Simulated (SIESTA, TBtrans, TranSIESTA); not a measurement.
# Transport through 3 layers of Pt in Ni(111), on the host's in-plane sites, part 4 of 4

How much does the conductance of 3 layers of Pt in Ni(111), on the host's in-plane sites change when one lead's moments are turned? The current runs along the third cell vector; the first and last atoms are layers of the leads.

SIESTA 5.4.2, TranSIESTA 5.4.2 and TBtrans 5.4.2; PBE, numerical atomic orbitals (SZP), PseudoDojo norm-conserving files converted to PSML; Green functions with half-infinite leads (the session's first sound run).

So far, conductance (G₀): step 4 (transmission at zero bias, case parallel) 0.491.

**6. Self-consistent junction, 0 V, case antiparallel**

This step: PBE, numerical atomic orbitals (SZP), PseudoDojo norm-conserving files converted to PSML; open system by non-equilibrium Green functions (TranSIESTA 5.4.2).

System of this step: 3 layers of Pt in Ni(111), on the host's in-plane sites, antiparallel. The cell holds 21 atoms: 18 Ni and 3 Pt. Its edges and angles: a = 2.489 Å, b = 2.489 Å, c = 45.328 Å, α = 90.0°, β = 90.0°, γ = 60.0°. Regions: left electrode layer, 6 atoms (6 Ni); scattering region, 9 atoms (6 Ni and 3 Pt); right electrode layer, 6 atoms (6 Ni). The structure's axis is c.

Changed here: antiparallel.

The input, DEV.fdf:

```
SystemLabel DEV
NumberOfAtoms 21
NumberOfSpecies 2
%block ChemicalSpeciesLabel
  1 28 Ni
  2 78 Pt
%endblock ChemicalSpeciesLabel
LatticeConstant 1.0 Ang
%block LatticeVectors
  2.489016 0.000000 0.000000
  1.244508 2.155551 0.000000
  0.000000 0.000000 45.327665
%endblock LatticeVectors
AtomicCoordinatesFormat Ang
%block AtomicCoordinatesAndAtomicSpecies
  0.000000 0.000000 1.016136 1
  1.244508 0.718517 3.048409 1
  2.489016 1.437034 5.080682 1
  0.000000 0.000000 7.112955 1
  1.244508 0.718517 9.145228 1
  2.489016 1.437034 11.177501 1
  0.000000 0.000000 13.209774 1
  1.244508 0.718517 15.242047 1
  2.489016 1.437034 17.274320 1
  0.000000 0.000000 19.748249 2
  1.244508 0.718517 22.663833 2
  2.489016 1.437034 25.579417 2
  0.000000 0.000000 28.053345 1
  1.244508 0.718517 30.085618 1
  2.489016 1.437034 32.117891 1
  0.000000 0.000000 34.150164 1
  1.244508 0.718517 36.182437 1
  2.489016 1.437034 38.214710 1
  0.000000 0.000000 40.246983 1
  1.244508 0.718517 42.279256 1
  2.489016 1.437034 44.311529 1
%endblock AtomicCoordinatesAndAtomicSpecies
%block DM.InitSpin
  1 0.70
  2 0.70
  3 0.70
  4 0.70
  5 0.70
  6 0.70
  7 0.70
  8 0.70
  9 0.70
  13 -0.70
  14 -0.70
  15 -0.70
  16 -0.70
  17 -0.70
  18 -0.70
  19 -0.70
  20 -0.70
  21 -0.70
%endblock DM.InitSpin
XC.Functional GGA
XC.Authors PBE
PAO.BasisSize SZP
PAO.EnergyShift 0.01 Ry
PAO.SplitNorm 0.15
Mesh.Cutoff 300 Ry
ElectronicTemperature 300 K
Spin polarized
MaxSCFIterations 200
SCF.MustConverge true
SCF.DM.Tolerance 0.002
SCF.H.Tolerance 0.03 eV
TS.SCF.DM.Tolerance 0.0001
TS.SCF.H.Tolerance 2.205e-04 Ry
SCF.Mixer.Method Pulay
SCF.Mixer.Weight 0.05
SCF.Mixer.History 10
WriteMullikenPop 1
%block kgrid.MonkhorstPack
  10 0 0 0.0
  0 10 0 0.0
  0 0 2 0.0
%endblock kgrid.MonkhorstPack
%block TS.Elecs
  Left
  Right
%endblock TS.Elecs
%block TS.Elec.Left
  HS ELEC.TSHS
  DM-init bulk
  chemical-potential Left
  semi-inf-direction -A3
  electrode-position 1
  bulk true
  Eta 0.0001 eV
  Out-of-core true
  tbt.Out-of-core false
%endblock TS.Elec.Left
%block TS.Elec.Right
  HS ELECR.TSHS
  DM-init bulk
  chemical-potential Right
  semi-inf-direction +A3
  electrode-position end -1
  bulk true
  Eta 0.0001 eV
  Out-of-core true
  tbt.Out-of-core false
%endblock TS.Elec.Right
%block TS.ChemPots
  Left
  Right
%endblock TS.ChemPots
%block TS.ChemPot.Left
  mu V/2
  contour.eq
    begin
      C-Left
      T-Left
    end
%endblock TS.ChemPot.Left
%block TS.Contour.C-Left
  part circle
  from -130.0 eV + V/2 to -10 kT + V/2
  points 40
  method g-legendre
%endblock TS.Contour.C-Left
%block TS.Contour.T-Left
  part tail
  from prev to inf
  points 10
  method g-fermi
%endblock TS.Contour.T-Left
%block TS.ChemPot.Right
  mu -V/2
  contour.eq
    begin
      C-Right
      T-Right
    end
%endblock TS.ChemPot.Right
%block TS.Contour.C-Right
  part circle
  from -130.0 eV - V/2 to -10 kT - V/2
  points 40
  method g-legendre
%endblock TS.Contour.C-Right
%block TS.Contour.T-Right
  part tail
  from prev to inf
  points 10
  method g-fermi
%endblock TS.Contour.T-Right
TS.Elecs.Neglect.Principal true
TS.Contours.Eq.Pole 2.5 eV
%block TS.Contours.nEq
  neq
%endblock TS.Contours.nEq
%block TS.Contour.nEq.neq
  part line
  from -|V|/2 - 5 kT to |V|/2 + 5 kT
  delta 0.02 eV
  method mid-rule
%endblock TS.Contour.nEq.neq
Diag.ParallelOverK true
SaveElectrostaticPotential true
DM.UseSaveDM true
SolutionMethod transiesta
TS.Voltage 0 eV
TS.SCF.dQ.Converge false
TS.Contours.nEq.Eta 0.005 eV
```

Launch:

```
> OMP_NUM_THREADS=1 mpirun -n 4 siesta DEV.fdf > antiparallel.scf0.out
```

Output:

```text
[...]
initatomlists: Number of atoms, orbitals, and projectors:     21   273   420
siesta: k-grid: Number of k-points = 116
ts: Voltage                                         =    0.0000 Volts
Attempting to read DM, EDM from TSDE file... Failed...
Attempting to read DM from file... Failed...
InitMesh: MESH = 24 x 24 x 480 = 276480
[...]
iscf     Eharris(eV)        E_KS(eV)     FreeEng(eV)     dDmax    Ef(eV) dHmax(eV)
[...]
ts-scf:   14  -110079.575068  -110079.577367  -110079.577367  0.000019 -3.590548  0.060832
[...]
ts-scf:   16  -110079.580771  -110079.580163  -110079.580163  0.000006 -3.590548  0.004596
ts-q:   161.813   107.812     0.187   107.812     0.187 -0.205E-02  0.723E-04
ts-scf:   17  -110079.580273  -110079.580203  -110079.580203  0.000014 -3.590548  0.002733
[...]
SCF Convergence by DM+H criterion
max |DM_out - DM_in|         :     0.0000137194
max |H_out - H_in|      (eV) :     0.0027331404
     Q(TS) - Q(dev)          :    -0.0020485542
SCF cycle converged after 17 iterations
Total charge                  [Q]  :    188.99901    188.99894    377.99795
Excess charge                [dQ]  : -2.04855E-03
siesta:         Total =  -92805.109186
siesta:         Fermi =      -3.590548
Job completed
```

Run time: 9.1 min. Hardware: 4 MPI ranks of Arm Neoverse V1, shared host; peak memory 0.91 GiB.

Numbers from this step:

| Quantity | Value |
| --- | --- |
| orbitals | 273 |
| excess charge of the open region | -0.00205 e |

Mulliken moment by atom:

| atom | Mulliken moment (μB) |
| --- | --- |
| Ni1 | 0.722 |
| Ni2 | 0.722 |
| Ni3 | 0.722 |
| Ni4 | 0.722 |
| Ni5 | 0.722 |
| Ni6 | 0.723 |
| Ni7 | 0.724 |
| Ni8 | 0.755 |
| Ni9 | 0.846 |
| Pt10 | 0.098 |
| Pt11 | 0.000 |
| Pt12 | -0.098 |
| Ni13 | -0.846 |
| Ni14 | -0.755 |
| Ni15 | -0.724 |
| Ni16 | -0.723 |
| Ni17 | -0.722 |
| Ni18 | -0.722 |
| Ni19 | -0.722 |
| Ni20 | -0.722 |
| Ni21 | -0.722 |

The open region is not held to a fixed charge; it ends 0.0021 electron under neutrality, which is small.

**7. T(E) at 0 V, case antiparallel**

This step: PBE, numerical atomic orbitals (SZP), PseudoDojo norm-conserving files converted to PSML; open system by non-equilibrium Green functions (TBtrans 5.4.2).

The input, TBT.fdf:

```
TS.Voltage 0 eV
%block TBT.k
  20 0 0 0.0
  0 20 0 0.0
  0 0 1 0.0
%endblock TBT.k
%block TBT.Contour.line
  from -1.02 eV to 1.02 eV
  delta 0.04 eV
  method mid-rule
%endblock TBT.Contour.line
TBT.T.Bulk true
TBT.DOS.Gf true
TBT.T.Eig 0
TBT.Elecs.Eta 0.0001 eV
%include DEV.fdf
```

Launch:

```
> OMP_NUM_THREADS=1 mpirun -n 4 tbtrans TBT.fdf > antiparallel.tbt0.out
```

Output:

```text
[set-up: chosen lines alone; mixer, timer, moment and ruler lines and repeats of a warning are left out throughout]
                           *  WELCOME TO TBtrans  *
reinit: Reading from file TBT.fdf
reinit: System Label: DEV
tbt: Number of transport k-points = 202
tbt: Electronic temperature (reference)             =  300.0000 K
tbt: No applied bias
tbt:           >> Electrodes <<
tbt: >> Left
tbt:   Chemical shift                               =    0.000000 eV
tbt:   Electronic temperature                       =  300.000000 K
[...]
Left principal cell is perfect!
 Right principal cell is perfect!
Region (9): [A]-device
  [ 7 -- 15 ]
  [ 1 -- 6 ]
  [ 7 -- 9 ]
  [ 16 -- 21 ]
  [ 13 -- 15 ]
Region (4): [TRI] device region
tbt: [memory] sum of electrode and sparse: 5.254 MB
tbt: Estimated file size of DEV.TBT_UP.nc: 10.859 MB
[...]
Currents (ensure entire Fermi function window):
Left -> Right, V [V] / I [A]:  0.00000     V /  0.00000     A
Left -> Right, V [V] / P [W]:  0.00000     V /  0.00000     W
[...]
tbt: Estimated file size of DEV.TBT_DN.nc: 10.859 MB
[...]
Currents (ensure entire Fermi function window):
Left -> Right, V [V] / I [A]:  0.00000     V /  0.00000     A
Left -> Right, V [V] / P [W]:  0.00000     V /  0.00000     W
```

Run time: 4.3 min. Hardware: 4 MPI ranks; peak memory 0.25 GiB.

This step gave:

```yaml
transmission_of_spin_up: 0.3396
transmission_of_spin_down: 0.3396
conductance: 0.3479 G₀
conductance_per_area: 5.02e14 S/m²
```

Each spin. Transmission, up = down against energy, zero at the Fermi level:

energy (eV), transmission, up = down and a bar from the least value:
```
   -1.000      0.568 ########################
   -0.920      0.651 ##############################
   -0.880      0.654 ##############################
   -0.800      0.616 ###########################
   -0.720      0.634 #############################
   -0.640      0.528 #####################
   -0.600      0.463 ################
   -0.520      0.352 ########
   -0.440      0.372 #########
   -0.360      0.337 #######
   -0.320      0.332 ######
   -0.240      0.346 #######
   -0.160      0.354 ########
   -0.120      0.343 #######
   -0.040      0.371 #########
    0.000      0.340 #######
    0.040      0.347 #######
    0.120      0.338 #######
    0.160      0.364 #########
    0.240      0.378 ##########
    0.320      0.379 ##########
    0.360      0.394 ###########
    0.440      0.338 #######
    0.520      0.333 ######
    0.600      0.325 ######
    0.640      0.320 ######
    0.720      0.309 #####
    0.800      0.288 ###
    0.880      0.264 #
    0.920      0.251 
    1.000      0.245
```

The conductance is 0.348 G0, 29 % under that of the case parallel. Per area that is a resistance of 0.00199 Ω µm².

**8. Magnetoresistance**

This step: magnetoresistance from the two alignments (SIESTA post-processed).

The two alignments give the magnetoresistance, (G parallel − G antiparallel) / G antiparallel.

Numbers from this step:

| Quantity | Value |
| --- | --- |
| conductance, parallel | 0.4910 G₀ |
| conductance, antiparallel | 0.3479 G₀ |
| magnetoresistance | 41.10 % |

**9. Results**

```yaml
conductance_parallel: 0.491 G₀
conductance_antiparallel: 0.348 G₀
magnetoresistance: 41.1 %
```

In words: Turning one lead's moments takes the conductance from 0.491 to 0.348 G0, a magnetoresistance of (0.4910 − 0.3479) / 0.3479 = 41.1 %. In the case parallel the junction passes 41 % of what the lead's channels allow. Its spin polarisation (up − down)/(up + down) at the Fermi level is -22 %, and it runs from -25 to -21 % within 0.08 eV. The geometry stands as built, unrelaxed; at zero bias the first case bears forces up to 0.74 eV/Å on atoms away from the electrode layers. The transverse mesh and the energy step were not refined, so the conductance is not shown to be converged. TranSIESTA warns that the electrodes have fewer than the 20 k-points along the current that it recommends. The film keeps the host's in-plane lattice and layer stacking, a strained phase that need not be stable. Moments are collinear throughout. Spin-orbit coupling is left out. Of the session's 8 records, 1 is not shown: repeated electrode runs and relaxations, cycles of the same form as earlier ones, some side tests of settings, or summaries that rest on unsound runs.

[Logs are printed without paths, hosts, clocks, repeated set-up lines and the standing remarks that a program may print on its own settings, such as how far it seeks lower states.]

[Hosts, paths, dates, database ids (printed as entryN), source tags and the programs' standing remarks are cut or masked in the printed files.]

[The hand estimate by Mott's formula is printed only where it lies within 25 % of the full integral.]
